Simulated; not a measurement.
# The Zr2N(OH)2 MXene monolayer between two gates, part 2 of 2

Aim: charge, voltage and capacitance of the Zr2N(OH)2 MXene monolayer in a field-effect set-up.

Plane-wave DFT, LDA, built-in PAW.

So far. Step 8 (Gated layer, added electrons 15×10¹³ per cm²): Against the uncharged case this takes +3.22 V.

## (9) Gated layer, added electrons -15×10¹³ per cm²

input.yaml reads:

```yaml
crystal:
  lattice:
    - [3.209738367, 0.0, 0.0]
    - [-1.6048691835, 2.7797149653, 0.0]
    - [0.0, 0.0, 43.9857604285]
  atoms:
    - { symbol: H, position: [0.3333333333, 0.6666666667, 0.4205906598] }
    - { symbol: O, position: [0.3333333333, 0.6666666667, 0.4429042182] }
    - { symbol: Zr, position: [0.6666666667, 0.3333333333, 0.4726589294] }
    - { symbol: "N", position: [0.0, 0.0, 0.5] }
    - { symbol: Zr, position: [0.3333333333, 0.6666666667, 0.5273410706] }
    - { symbol: O, position: [0.6666666667, 0.3333333333, 0.5570957818] }
    - { symbol: H, position: [0.6666666667, 0.3333333333, 0.5794093402] }
  periodic: [true, true, false]
  symmetry: { detect: true }
total_charge: 0.133832
kpoints:
  mp_grid: { grid: [42, 42, 1] }
  band_path:
    path: [[0, 0, 0], [0.5, 0, 0], [0.33333333, 0.33333333, 0], [0, 0, 0]]
    npoints: 16
hamiltonian:
  xc: lda
scf:
  occupations: { method: fermi_dirac, width: 0.05 }
  convergence: { dr2_threshold: 1.0e-10 }
output:
  forces: true
  eigenvalues: true
  dos: { projected: true, e_range: [-3, 3], de: 0.01 }
  write_potential: true
  write_density: true
  volumetric_format: npy
  elf: true
external_charges:
  - { charge: 0, barrier: 10, axis: 3, height: 27.986, sigma: 0.25 }
  - { charge: -0.066916, axis: 3, height: 29.486, sigma: 0.33 }
  - { charge: 0, barrier: 10, axis: 3, height: 16.0, sigma: 0.25 }
  - { charge: -0.066916, axis: 3, height: 14.5, sigma: 0.33 }
```

Started as:

```console
$ dft run input.yaml --threads 4 --pin off --max-ram 12288MiB --backend cpu --events-out ev --progress --plain --runs-dir out
```

The job ended after 2 min (4 threads of Arm Neoverse V1, shared host; peak memory 1.7 GiB).

Against the uncharged case this takes -3.59 V.

## (10) The series together

This step: plane-wave DFT, LDA, built-in PAW; charging by gates.

The potential behind each gate is read from every run and counted from the uncharged case.

Voltage on the gate against the layer's Fermi level, from the uncharged case, mean of the two gates. Table of gate voltage by added electrons:

```tsv
added electrons (10¹³ per cm²)	gate voltage (V)
-15.0	-3.59
-8.0	-1.80
-3.0	-0.665
0.0	0
3.0	0.659
8.0	1.74
15.0	3.22
```

Charge step over voltage step between neighbouring densities. Table of total capacitance by added electrons:

```tsv
added electrons (10¹³ per cm²)	total capacitance (µF/cm²)
-11.50	6.25
-5.50	7.08
-1.50	7.22
1.50	7.29
5.50	7.39
11.50	7.58
```

By hand: 10¹³ electrons per cm² are 0.001 e/Å², which by Gauss's law end a field of 0.181 V/Å. At 15×10¹³ holes per cm², shared by two gates, the field towards a gate is 1.357 V/Å, which over the 4 Å from the outer atoms would drop 5.43 V; the run needs 3.59 V.

## (11) The same run with other settings

This step: plane-wave DFT, LDA, built-in PAW.

A run with a changed input: it repeats the earlier run at 3 × 10¹³ added electrons per cm² with basis.ecutwfc to 18.4 Ry, scf.eigensolver.kind to davidson, scf.occupations.method from fermi_dirac to gaussian and scf.occupations.width from 0.05 to 0.2.

input.yaml, the sections that differ from step 9:

```yaml
total_charge: -0.026766
kpoints:
  mp_grid: { grid: [42, 42, 1] }
scf:
  occupations: { method: gaussian, width: 0.2 }
  convergence: { dr2_threshold: 1.0e-10 }
  eigensolver: { kind: davidson }
output:
  forces: true
  eigenvalues: true
  write_potential: true
  write_density: true
  volumetric_format: npy
external_charges:
  - { charge: 0, barrier: 10, axis: 3, height: 27.986, sigma: 0.25 }
  - { charge: 0.013383, axis: 3, height: 29.486, sigma: 0.33 }
  - { charge: 0, barrier: 10, axis: 3, height: 16.0, sigma: 0.25 }
  - { charge: 0.013383, axis: 3, height: 14.5, sigma: 0.33 }
basis:
  ecutwfc: "18.4 Ry"
# crystal, hamiltonian: as in step 9
```

Run time: 46 s. Hardware: 4 threads; peak memory 0.72 GiB; 3.1 min of CPU time.

```tsv
quantity	this run	earlier run	difference
potential beyond the upper barrier and gate, less the barrier, from the Fermi level (eV)	1.164	1.103	0.061
```

It moves by +0.0606 eV.

The change shows in the results, which are not taken further.

## (12) The same run with other settings

An input spoilt on purpose, to show how the run answers: it repeats the earlier run at 3 × 10¹³ added electrons per cm² with crystal.atoms[0].spin to 2.0, and scf.max_iter set to 80.

Edit input.yaml of step 11 so:

```diff
@@ -6,3 +6,3 @@
   atoms:
-    - { symbol: H, position: [0.3333333333, 0.6666666667, 0.4205906598] }
+    - { symbol: H, position: [0.3333333333, 0.6666666667, 0.4205906598], spin: 2.0 }
     - { symbol: O, position: [0.3333333333, 0.6666666667, 0.4429042182] }
@@ -21,5 +21,5 @@
 scf:
-  occupations: { method: gaussian, width: 0.2 }
+  occupations: { method: fermi_dirac, width: 0.05 }
   convergence: { dr2_threshold: 1.0e-10 }
-  eigensolver: { kind: davidson }
+  max_iter: 80
 output:
@@ -35,3 +35 @@
   - { charge: 0.013383, axis: 3, height: 14.5, sigma: 0.33 }
-basis:
-  ecutwfc: "18.4 Ry"
```

Elapsed: 0.02 s, on 4 threads; peak memory 0.033 GiB.

The input was rejected at the start.

The program's message: “Error: inconsistent input (magnetization.spin_polarized): false but per-atom `spin:`, `per_species`, `initial_magnetization`, `magnetic_field`, or `spin_locking` is set”

The fault put into the input: a moment without spin polarisation.

## (13) Results

| Property | Result |
| --- | --- |
| gap with uncharged gates | none |
| gate voltage at 15×10¹³ holes per cm² | -3.59 V |
| gate voltage at 15×10¹³ electrons per cm² | +3.22 V |
| total capacitance near 11.5×10¹³ holes per cm² | 6.25 µF/cm² |

What this shows: Putting 15×10¹³ holes per cm² on the layer takes -3.59 V on the gates; how far the Fermi level moves against the bands is taken for single layers without spin and with an even electron count alone. Plates 4 Å apart on both sides would give 4.43 µF/cm² in vacuum; the computed total runs from 6.2 to 7.58 µF/cm². A value over that of the plates means that the screening charge has its centre outside the outer atoms; a low density of states works the other way. Few carriers sample few k-points, so the slopes at the lowest densities depend on the mesh and on the temperature. The gates are charged sheets behind model barriers, not atoms. The first relaxation ran with spin and lost its moment, and the later runs have none; other magnetic states were not tried. Spin-orbit coupling is left out. The MXene's terminations sit over the metal atoms of its far layer; the site over carbon or nitrogen, which some compounds prefer, was not run.

[Logs are printed without paths, hosts, clocks, repeated set-up lines and the standing remarks that a program may print on its own settings, such as how far it seeks lower states.]

[Hosts, paths, dates, database ids (printed as entryN), source tags and the programs' standing remarks are cut or masked in the printed files.]

[Maps of the electrostatic potential energy from the program leave out the sawtooth potential of an applied field or a dipole correction, so their vacuum need not be flat; planar profiles and work functions include it.]
